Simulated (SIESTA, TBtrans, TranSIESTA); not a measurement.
# Au chain with one bond drawn out by 2.0 Å: electron transport, part 4 of 4

Aim: the current through Au chain with one bond drawn out by 2.0 Å as the bias grows, with the potential solved under bias. The current runs along the third cell vector; the first and last atoms are layers of the leads.

SIESTA 5.4.2, TranSIESTA 5.4.2 and TBtrans 5.4.2; PBE, numerical atomic orbitals (DZP), PseudoDojo norm-conserving files converted to PSML; Green functions with half-infinite leads (the session's first sound run).

So far, transmission at the Fermi level: step 4 (T(E) at 0 V, case first run) 0.111; step 6 (bias 0.25 V) 0.152; step 8 (bias 0.5 V) 0.117; step 10 (bias 0.75 V) 0.110; step 11 (bias 1 V) 0.102.

### 12. Transmission and current under bias, bias 1.25 V

Level of this step: PBE, numerical atomic orbitals (DZP), PseudoDojo norm-conserving files converted to PSML; open system by non-equilibrium Green functions (TBtrans).

The self-consistent run for this step, of the same form as before, is left out; it ended after 13 cycles with 0.0088 electron out of balance.

File TBT.fdf:

```
TS.Voltage 1.25 eV
%block TBT.k
  1 0 0 0.0
  0 1 0 0.0
  0 0 1 0.0
%endblock TBT.k
%block TBT.Contour.line
  from -2.0125 eV to 2.0125 eV
  delta 0.025 eV
  method mid-rule
%endblock TBT.Contour.line
TBT.T.Bulk true
TBT.DOS.Gf true
TBT.T.Eig 3
TBT.Elecs.Eta 0.0001 eV
TBT.DOS.A true
TBT.Current.Orb true
%include DEV.fdf
```

The run is started by

```bash
$ OMP_NUM_THREADS=1 mpirun -n 4 tbtrans TBT.fdf > main.tbt1.25.out
```

The log of the run:

```text
[set-up: chosen lines alone; mixer, timer, moment and ruler lines and repeats of a warning are left out throughout]
                           *  WELCOME TO TBtrans  *
reinit: Reading from file TBT.fdf
reinit: System Label: DEV
tbt: Number of transport k-points = 1
tbt: Electronic temperature (reference)             =  300.0000 K
tbt: Voltage                                        =    1.2500 Volts
tbt:           >> Electrodes <<
tbt: >> Left
tbt:   Chemical shift                               =    0.625000 eV
tbt:   Electronic temperature                       =  300.000000 K
[...]
tbt:   Chemical shift                               =   -0.625000 eV
tbt:   Electronic temperature                       =  300.000000 K
tbt:   Electrode self-energy imaginary Eta          =  0.1000E-03 eV
ts:              >> TBtrans contour <<
 Left principal cell is perfect!
 Right principal cell is perfect!
Region (4): [A]-device
  [ 4 -- 7 ]
  [ 1 -- 3 ]
  [ 4 -- 5 ]
  [ 8 -- 10 ]
  [ 6 -- 7 ]
Region (4): [TRI] device region
tbt: [memory] sum of electrode and sparse: 586.750 kB
tbt: Estimated file size of DEV.TBT.nc: 2.156 MB
[...]
Currents (ensure entire Fermi function window):
Left -> Right, V [V] / I [A]:  1.25000     V / 0.401847E-05 A
Left -> Right, V [V] / P [W]:  1.25000     V / -.197191E-05 W
```

Elapsed: 1.6 s, on 4 MPI ranks of Arm Neoverse V1, shared host; peak memory 0.2 GiB.

One spin; bias 1.25 V. The transmission by energy, zero at the mean Fermi level:

energy (eV), transmission and a bar:
```
   -2.000      0.005 
   -1.900      0.005 
   -1.800      0.005 
   -1.700      0.005 
   -1.600      0.005 
   -1.500      0.007 
   -1.400      0.010 #
   -1.300      0.017 ###
   -1.200      0.026 #####
   -1.100      0.036 #######
   -1.000      0.041 ########
   -0.900      0.043 #########
   -0.800      0.044 #########
   -0.775      0.045 #########
   -0.725      0.044 #########
   -0.700      0.041 ########
   -0.600      0.035 #######
   -0.500      0.032 ######
   -0.400      0.028 #####
   -0.300      0.056 ############
   -0.200      0.070 ###############
   -0.100      0.083 ##################
    0.000      0.093 ####################
    0.100      0.102 ######################
    0.200      0.108 #######################
    0.300      0.112 ########################
    0.400      0.116 #########################
    0.500      0.123 ###########################
    0.600      0.115 #########################
    0.700      0.114 #########################
    0.800      0.114 #########################
    0.900      0.114 #########################
    1.000      0.115 #########################
    1.100      0.116 #########################
    1.200      0.117 ##########################
    1.300      0.118 ##########################
    1.400      0.120 ##########################
    1.500      0.122 ###########################
    1.600      0.124 ###########################
    1.700      0.127 ############################
    1.800      0.130 ############################
    1.900      0.133 #############################
    2.000      0.136 ##############################
```

The current is 8.04 μA for both spins, so I/V is 0.0830 G0. TBtrans prints one spin, half of that.

### 13. The open system under bias, bias 1.5 V

This step: PBE, numerical atomic orbitals (DZP), PseudoDojo norm-conserving files converted to PSML; open system by non-equilibrium Green functions (TranSIESTA 5.4.2).

The bias moves on to 1.5 V from the last converged density.

File DEV.fdf:

```
SystemLabel DEV
NumberOfAtoms 10
NumberOfSpecies 1
%block ChemicalSpeciesLabel
  1 79 Au
%endblock ChemicalSpeciesLabel
LatticeConstant 1.0 Ang
%block LatticeVectors
  9.000000 0.000000 0.000000
  0.000000 9.000000 0.000000
  0.000000 0.000000 28.000000
%endblock LatticeVectors
AtomicCoordinatesFormat Ang
%block AtomicCoordinatesAndAtomicSpecies
  4.500000 4.500000 1.300000 1
  4.500000 4.500000 3.900000 1
  4.500000 4.500000 6.500000 1
  4.500000 4.500000 9.100000 1
  4.500000 4.500000 11.700000 1
  4.500000 4.500000 16.300000 1
  4.500000 4.500000 18.900000 1
  4.500000 4.500000 21.500000 1
  4.500000 4.500000 24.100000 1
  4.500000 4.500000 26.700000 1
%endblock AtomicCoordinatesAndAtomicSpecies
XC.Functional GGA
XC.Authors PBE
PAO.BasisSize DZP
PAO.EnergyShift 0.01 Ry
PAO.SplitNorm 0.15
Mesh.Cutoff 300 Ry
ElectronicTemperature 300 K
Spin non-polarized
MaxSCFIterations 120
SCF.MustConverge true
SCF.DM.Tolerance 0.002
SCF.H.Tolerance 0.03 eV
TS.SCF.DM.Tolerance 0.0001
TS.SCF.H.Tolerance 3.675e-04 Ry
SCF.Mixer.Method Pulay
SCF.Mixer.Weight 0.1
SCF.Mixer.History 4
WriteMullikenPop 1
%block kgrid.MonkhorstPack
  1 0 0 0.0
  0 1 0 0.0
  0 0 6 0.0
%endblock kgrid.MonkhorstPack
%block TS.Elecs
  Left
  Right
%endblock TS.Elecs
%block TS.Elec.Left
  HS ELEC.TSHS
  chemical-potential Left
  semi-inf-direction -A3
  electrode-position 1
  bulk true
  Eta 0.0001 eV
  Out-of-core true
  tbt.Out-of-core false
%endblock TS.Elec.Left
%block TS.Elec.Right
  HS ELEC.TSHS
  chemical-potential Right
  semi-inf-direction +A3
  electrode-position end -1
  bulk true
  Eta 0.0001 eV
  Out-of-core true
  tbt.Out-of-core false
%endblock TS.Elec.Right
%block TS.ChemPots
  Left
  Right
%endblock TS.ChemPots
%block TS.ChemPot.Left
  mu V/2
  contour.eq
    begin
      C-Left
      T-Left
    end
%endblock TS.ChemPot.Left
%block TS.Contour.C-Left
  part circle
  from -130.0 eV + V/2 to -10 kT + V/2
  points 40
  method g-legendre
%endblock TS.Contour.C-Left
%block TS.Contour.T-Left
  part tail
  from prev to inf
  points 10
  method g-fermi
%endblock TS.Contour.T-Left
%block TS.ChemPot.Right
  mu -V/2
  contour.eq
    begin
      C-Right
      T-Right
    end
%endblock TS.ChemPot.Right
%block TS.Contour.C-Right
  part circle
  from -130.0 eV - V/2 to -10 kT - V/2
  points 40
  method g-legendre
%endblock TS.Contour.C-Right
%block TS.Contour.T-Right
  part tail
  from prev to inf
  points 10
  method g-fermi
%endblock TS.Contour.T-Right
TS.Elecs.Neglect.Principal true
TS.Contours.Eq.Pole 2.5 eV
%block TS.Contours.nEq
  neq
%endblock TS.Contours.nEq
%block TS.Contour.nEq.neq
  part line
  from -|V|/2 - 5 kT to |V|/2 + 5 kT
  delta 0.02 eV
  method mid-rule
%endblock TS.Contour.nEq.neq
SaveElectrostaticPotential true
DM.UseSaveDM true
SolutionMethod transiesta
TS.Voltage 1.5 eV
TS.SCF.dQ.Converge false
TS.Contours.nEq.Eta 0.005 eV
```

The run is started by

```bash
$ OMP_NUM_THREADS=1 mpirun -n 4 siesta DEV.fdf > main.scf1.5.out
```

The log of the run:

```text
[...]
initatomlists: Number of atoms, orbitals, and projectors:     10   190   250
siesta: k-grid: Number of k-points = 4
ts: Voltage                                         =    1.5000 Volts
Attempting to read DM, EDM from TSDE file... Succeeded...
InitMesh: MESH = 96 x 96 x 300 = 2764800
[...]
iscf     Eharris(eV)        E_KS(eV)     FreeEng(eV)     dDmax    Ef(eV) dHmax(eV)
[...]
ts-scf:   10   -47682.473951   -47682.474018   -47682.474018  0.000736 -5.251107  0.002081
ts-q:    75.589    56.578     0.414    56.578     0.396  0.873E-02
[...]
ts-q:    75.589    56.578     0.414    56.578     0.396  0.875E-02
ts-scf:   13   -47682.474628   -47682.474376   -47682.474376  0.000089 -5.251107  0.000170
[...]
SCF Convergence by DM+H criterion
max |DM_out - DM_in|         :     0.0000893578
max |H_out - H_in|      (eV) :     0.0001704031
     Q(TS) - Q(dev)          :     0.0087457463
SCF cycle converged after 13 iterations
Total charge                  [Q]  :    190.00875
Excess charge                [dQ]  :  8.74575E-03
siesta:         Total =  -40287.459689
siesta:         Fermi =      -5.251107
dhscf: Vacuum level (max, mean) =    0.851151   -0.012092 eV
Job completed
```

The job ended after 11 s (4 MPI ranks; peak memory 0.94 GiB).

Electrostatic, mean over the points within 1.5 Å of the atoms' projections. Potential energy less that at 0 V, bias 1.5 V against z:

| z (Å) | potential energy less that at 0 V, bias 1.5 V (eV) |
| --- | --- |
| 0 | 0.750 |
| 1 | 0.734 |
| 2 | 0.717 |
| 3 | 0.702 |
| 4 | 0.688 |
| 5 | 0.680 |
| 6 | 0.685 |
| 7 | 0.716 |
| 8 | 0.698 |
| 9 | 0.605 |
| 10 | 0.620 |
| 11 | 0.701 |
| 12 | 0.738 |
| 13 | 0.480 |
| 14 | -0.0254 |
| 15 | -0.518 |
| 16 | -0.781 |
| 17 | -0.743 |
| 18 | -0.677 |
| 19 | -0.676 |
| 20 | -0.712 |
| 21 | -0.716 |
| 22 | -0.692 |
| 23 | -0.688 |
| 24 | -0.696 |
| 25 | -0.708 |
| 26 | -0.723 |
| 27 | -0.739 |

The open region is not held to a fixed charge; it ends 0.0088 electron over neutrality, which is small.

### 14. Transmission and current under bias, bias 1.5 V

This step: PBE, numerical atomic orbitals (DZP), PseudoDojo norm-conserving files converted to PSML; open system by non-equilibrium Green functions (TBtrans 5.4.2).

Edit TBT.fdf of step 12 so:

```diff
@@ -1,2 +1,2 @@
-TS.Voltage 1.25 eV
+TS.Voltage 1.5 eV
 %block TBT.k
```

The run is started by

```bash
$ OMP_NUM_THREADS=1 mpirun -n 4 tbtrans TBT.fdf > main.tbt1.5.out
```

The log of the run:

```text
[set-up: chosen lines alone; mixer, timer, moment and ruler lines and repeats of a warning are left out throughout]
                           *  WELCOME TO TBtrans  *
reinit: Reading from file TBT.fdf
reinit: System Label: DEV
tbt: Number of transport k-points = 1
tbt: Electronic temperature (reference)             =  300.0000 K
tbt: Voltage                                        =    1.5000 Volts
tbt:           >> Electrodes <<
tbt: >> Left
tbt:   Chemical shift                               =    0.750000 eV
tbt:   Electronic temperature                       =  300.000000 K
[...]
tbt:   Chemical shift                               =   -0.750000 eV
tbt:   Electronic temperature                       =  300.000000 K
tbt:   Electrode self-energy imaginary Eta          =  0.1000E-03 eV
ts:              >> TBtrans contour <<
 Left principal cell is perfect!
 Right principal cell is perfect!
Region (4): [A]-device
  [ 4 -- 7 ]
  [ 1 -- 3 ]
  [ 4 -- 5 ]
  [ 8 -- 10 ]
  [ 6 -- 7 ]
Region (4): [TRI] device region
tbt: [memory] sum of electrode and sparse: 586.750 kB
tbt: Estimated file size of DEV.TBT.nc: 2.156 MB
[...]
Currents (ensure entire Fermi function window):
Left -> Right, V [V] / I [A]:  1.50000     V / 0.447833E-05 A
Left -> Right, V [V] / P [W]:  1.50000     V / -.250877E-05 W
```

It took 1.6 s on 4 MPI ranks; peak memory 0.2 GiB.

One spin; bias 1.5 V. The transmission by energy, zero at the mean Fermi level:

energy (eV), transmission and a bar:
```
   -2.000      0.005 
   -1.900      0.004 
   -1.800      0.004 
   -1.700      0.005 
   -1.600      0.007 #
   -1.500      0.010 #
   -1.400      0.017 ###
   -1.300      0.026 #####
   -1.200      0.036 #######
   -1.100      0.041 ########
   -1.000      0.044 #########
   -0.900      0.046 #########
   -0.850      0.047 ##########
   -0.800      0.041 ########
   -0.700      0.037 #######
   -0.600      0.035 #######
   -0.500      0.033 ######
   -0.400      0.031 ######
   -0.300      0.028 #####
   -0.200      0.059 ############
   -0.100      0.074 ################
    0.000      0.084 ##################
    0.100      0.094 ####################
    0.200      0.102 ######################
    0.300      0.108 #######################
    0.400      0.113 ########################
    0.500      0.117 #########################
    0.600      0.122 ##########################
    0.700      0.119 ##########################
    0.800      0.118 ##########################
    0.900      0.118 ##########################
    1.000      0.118 ##########################
    1.100      0.119 ##########################
    1.200      0.120 ##########################
    1.300      0.121 ##########################
    1.400      0.122 ###########################
    1.500      0.124 ###########################
    1.600      0.126 ###########################
    1.700      0.129 ############################
    1.800      0.131 #############################
    1.900      0.134 #############################
    2.000      0.138 ##############################
```

The current is 8.96 μA for both spins, so I/V is 0.0771 G0. TBtrans prints one spin, half of that.

### 15. The series together

The series side by side:

| bias (V) | current (A, both spins) |
| --- | --- |
| 0.25 | 2.35e-6 |
| 0.5 | 4.44e-6 |
| 0.75 | 6.05e-6 |
| 1 | 7.20e-6 |
| 1.25 | 8.04e-6 |
| 1.5 | 8.96e-6 |

The runs together. The transmission by energy, zero at the mean Fermi level:

| energy (eV) | 0.25 | 0.5 | 0.75 | 1 | 1.25 | 1.5 |
| --- | --- | --- | --- | --- | --- | --- |
| -2.000 | 0.00693 | 0.00672 | 0.00635 | 0.00585 | 0.00523 | 0.00451 |
| -1.800 | 0.00716 | 0.00690 | 0.00644 | 0.00581 | 0.00503 | 0.00407 |
| -1.600 | 0.00692 | 0.00658 | 0.00600 | 0.00518 | 0.00525 | 0.00650 |
| -1.400 | 0.00613 | 0.00568 | 0.00482 | 0.00693 | 0.0101 | 0.0166 |
| -1.200 | 0.00473 | 0.00649 | 0.00969 | 0.0160 | 0.0260 | 0.0356 |
| -1.000 | 0.00815 | 0.0139 | 0.0234 | 0.0344 | 0.0415 | 0.0438 |
| -0.800 | 0.0237 | 0.0277 | 0.0367 | 0.0414 | 0.0439 | 0.0409 |
| -0.600 | 0.0645 | 0.0567 | 0.0479 | 0.0386 | 0.0350 | 0.0347 |
| -0.400 | 0.118 | 0.119 | 0.0697 | 0.0544 | 0.0284 | 0.0306 |
| -0.375 | 0.124 | 0.207 | 0.0723 | 0.0578 | 0.0413 | 0.0301 |
| -0.250 | 0.406 | 0.106 | 0.0892 | 0.0751 | 0.0636 | 0.0465 |
| -0.200 | 0.126 | 0.109 | 0.0951 | 0.0817 | 0.0704 | 0.0594 |
| 0.000 | 0.152 | 0.117 | 0.110 | 0.102 | 0.0932 | 0.0844 |
| 0.200 | 0.105 | 0.108 | 0.119 | 0.112 | 0.108 | 0.102 |
| 0.400 | 0.104 | 0.105 | 0.108 | 0.114 | 0.116 | 0.113 |
| 0.600 | 0.104 | 0.105 | 0.107 | 0.111 | 0.115 | 0.122 |
| 0.800 | 0.105 | 0.106 | 0.108 | 0.111 | 0.114 | 0.118 |
| 1.000 | 0.107 | 0.108 | 0.110 | 0.112 | 0.115 | 0.118 |
| 1.200 | 0.111 | 0.111 | 0.113 | 0.115 | 0.117 | 0.120 |
| 1.400 | 0.115 | 0.115 | 0.117 | 0.118 | 0.120 | 0.122 |
| 1.600 | 0.120 | 0.120 | 0.121 | 0.123 | 0.124 | 0.126 |
| 1.800 | 0.126 | 0.127 | 0.127 | 0.128 | 0.130 | 0.131 |
| 2.000 | 0.133 | 0.134 | 0.134 | 0.135 | 0.136 | 0.138 |

### 16. The I-V curve, case first run

This step: PBE, numerical atomic orbitals (DZP), PseudoDojo norm-conserving files converted to PSML; open system by non-equilibrium Green functions (SIESTA post-processed).

The currents of all voltages are gathered, beside the estimate that a fixed zero-bias T(E) would give.

Current through one cell, both spins against bias:

| bias (V) | self-consistent (μA) | from the zero-bias transmission (μA) |
| --- | --- | --- |
| 0.000 | 0 | 0 |
| 0.250 | 2.35 | 2.65 |
| 0.500 | 4.44 | 5.51 |
| 0.750 | 6.05 | 7.84 |
| 1.000 | 7.20 | 9.94 |
| 1.250 | 8.04 | 11.7 |
| 1.500 | 8.96 | 13.1 |

### 17. The junction at zero bias: mesh = 200

This step: PBE, numerical atomic orbitals (DZP), PseudoDojo norm-conserving files converted to PSML; open system by non-equilibrium Green functions (TranSIESTA 5.4.2).

Changed here: mesh cutoff 200 Ry. The real-space mesh must resolve the hardest pseudopotential. The electrode was run again at this level first.

Edit DEV.fdf of step 13 so:

```diff
@@ -30,6 +30,6 @@
 PAO.SplitNorm 0.15
-Mesh.Cutoff 300 Ry
+Mesh.Cutoff 200 Ry
 ElectronicTemperature 300 K
 Spin non-polarized
-MaxSCFIterations 120
+MaxSCFIterations 200
 SCF.MustConverge true
@@ -38,6 +38,6 @@
 TS.SCF.DM.Tolerance 0.0001
-TS.SCF.H.Tolerance 3.675e-04 Ry
+TS.SCF.H.Tolerance 2.205e-04 Ry
 SCF.Mixer.Method Pulay
 SCF.Mixer.Weight 0.1
-SCF.Mixer.History 4
+SCF.Mixer.History 10
 WriteMullikenPop 1
@@ -130,3 +130,3 @@
 SolutionMethod transiesta
-TS.Voltage 1.5 eV
+TS.Voltage 0 eV
 TS.SCF.dQ.Converge false
```

The run is started by

```bash
$ OMP_NUM_THREADS=1 mpirun -n 4 siesta DEV.fdf > main.v0.scf0.out
```

The log of the run:

```text
[...]
initatomlists: Number of atoms, orbitals, and projectors:     10   190   250
siesta: k-grid: Number of k-points = 4
ts: Voltage                                         =    0.0000 Volts
Attempting to read DM, EDM from TSDE file... Failed...
Attempting to read DM from file... Failed...
InitMesh: MESH = 80 x 80 x 240 = 1536000
[...]
iscf     Eharris(eV)        E_KS(eV)     FreeEng(eV)     dDmax    Ef(eV) dHmax(eV)
[...]
ts-scf:   10   -47682.596718   -47682.620387   -47682.620387  0.000528 -5.251240  0.011429
[...]
ts-q:    75.595    56.578     0.403    56.578     0.403  0.115E-01
ts-scf:   13   -47682.625881   -47682.627999   -47682.627999  0.000061 -5.251240  0.000924
[...]
SCF Convergence by DM+H criterion
max |DM_out - DM_in|         :     0.0000610249
max |H_out - H_in|      (eV) :     0.0009242355
     Q(TS) - Q(dev)          :     0.0115241906
SCF cycle converged after 13 iterations
Total charge                  [Q]  :    190.01152
Excess charge                [dQ]  :  1.15242E-02
siesta:         Total =  -40287.635538
siesta:         Fermi =      -5.251240
dhscf: Vacuum level (max, mean) =    0.107484   -0.004498 eV
Job completed
```

The job ended after 13 s (4 MPI ranks; peak memory 0.8 GiB).

Numbers from this step:

* excess charge of the open region: 0.0115 e

The open region is not held to a fixed charge; it ends 0.011 electron over neutrality, which is small.

### 18. T(E) at 0 V: mesh = 200

This step: PBE, numerical atomic orbitals (DZP), PseudoDojo norm-conserving files converted to PSML; open system by non-equilibrium Green functions (TBtrans 5.4.2).

Edit TBT.fdf of step 14 so:

```diff
@@ -1,2 +1,2 @@
-TS.Voltage 1.5 eV
+TS.Voltage 0 eV
 %block TBT.k
```

The run is started by

```bash
$ OMP_NUM_THREADS=1 mpirun -n 4 tbtrans TBT.fdf > main.v0.tbt0.out
```

The log of the run:

```text
[set-up: chosen lines alone; mixer, timer, moment and ruler lines and repeats of a warning are left out throughout]
                           *  WELCOME TO TBtrans  *
reinit: Reading from file TBT.fdf
reinit: System Label: DEV
tbt: Number of transport k-points = 1
tbt: Electronic temperature (reference)             =  300.0000 K
tbt: No applied bias
tbt:           >> Electrodes <<
tbt: >> Left
tbt:   Chemical shift                               =    0.000000 eV
tbt:   Electronic temperature                       =  300.000000 K
[...]
tbt:   Chemical shift                               =    0.000000 eV
tbt:   Electronic temperature                       =  300.000000 K
tbt:   Electrode self-energy imaginary Eta          =  0.1000E-03 eV
ts:              >> TBtrans contour <<
 Left principal cell is perfect!
 Right principal cell is perfect!
Region (4): [A]-device
  [ 4 -- 7 ]
  [ 1 -- 3 ]
  [ 4 -- 5 ]
  [ 8 -- 10 ]
  [ 6 -- 7 ]
Region (4): [TRI] device region
tbt: [memory] sum of electrode and sparse: 586.750 kB
tbt: Estimated file size of DEV.TBT.nc: 2.156 MB
[...]
Currents (ensure entire Fermi function window):
Left -> Right, V [V] / I [A]:  0.00000     V /  0.00000     A
Left -> Right, V [V] / P [W]:  0.00000     V /  0.00000     W
```

Run time: 1.6 s. Hardware: 4 MPI ranks; peak memory 0.2 GiB.

This step gave:

| Property | Result |
| --- | --- |
| transmission at the Fermi level | 0.1107 |
| conductance | 0.1152 G₀ |
| thermopower | 16.68 μV/K |

One spin. Transmission against energy, zero at the Fermi level:

| energy (eV) | transmission |
| --- | --- |
| -2.000 | 0.00704 |
| -1.800 | 0.00728 |
| -1.600 | 0.00705 |
| -1.400 | 0.00628 |
| -1.200 | 0.00495 |
| -1.000 | 0.00580 |
| -0.800 | 0.0202 |
| -0.600 | 0.0657 |
| -0.400 | 0.124 |
| -0.200 | 0.154 |
| -0.125 | 0.533 |
| 0.000 | 0.111 |
| 0.200 | 0.104 |
| 0.400 | 0.103 |
| 0.600 | 0.103 |
| 0.800 | 0.104 |
| 1.000 | 0.107 |
| 1.200 | 0.110 |
| 1.400 | 0.114 |
| 1.600 | 0.120 |
| 1.800 | 0.126 |
| 2.000 | 0.133 |

The conductance is 0.115 G0, within 0.5 % of that of the case first run. The thermopower is positive, since T(E) falls through the Fermi level.

### 19. The I-V curve, case mesh cutoff 200 Ry

This step: PBE, numerical atomic orbitals (DZP), PseudoDojo norm-conserving files converted to PSML; open system by non-equilibrium Green functions (SIESTA post-processed).

Table of current through one cell, both spins by bias:

| bias (V) | self-consistent (μA) | from the zero-bias transmission (μA) |
| --- | --- | --- |
| 0.000 | 0 | 0 |
| 0.250 | 2.35 | 2.65 |
| 0.500 | 4.44 | 5.51 |

### 20. Results

* conductance, first run: 0.115 G₀
* conductance, mesh cutoff 200 Ry: 0.115 G₀
* current at 1.5 V, first run: 8.96 μA
* current at 0.5 V, mesh cutoff 200 Ry: 4.44 μA

In words: The junction conducts 0.115 G0 at zero bias and carries 8.96 μA at 1.5 V. In the case first run the junction passes 6.5 % of what the lead's channels allow (their thermal mean is 1.78). At 1.5 V the self-consistent current is 0.68 times what the zero-bias transmission gives. The geometry stands as built, unrelaxed; at zero bias the first case bears forces up to 0.66 eV/Å on atoms away from the electrode layers. A band edge of the lead lies within 0.04 eV of the Fermi level in the cases first run and mesh cutoff 200 Ry, so small shifts move those values. The leads are evenly spaced chains of single atoms, an idealisation: real ones can dimerise or buckle, and some carry moments. Spin-orbit coupling is left out. Of the session's 24 records, 7 are not shown: repeated electrode runs and relaxations, cycles of the same form as earlier ones, some side tests of settings, or summaries that rest on unsound runs.

[Logs are printed without paths, hosts, clocks, repeated set-up lines and the standing remarks that a program may print on its own settings, such as how far it seeks lower states.]

[Hosts, paths, dates, database ids (printed as entryN), source tags and the programs' standing remarks are cut or masked in the printed files.]

[The hand estimate by Mott's formula is printed only where it lies within 25 % of the full integral.]
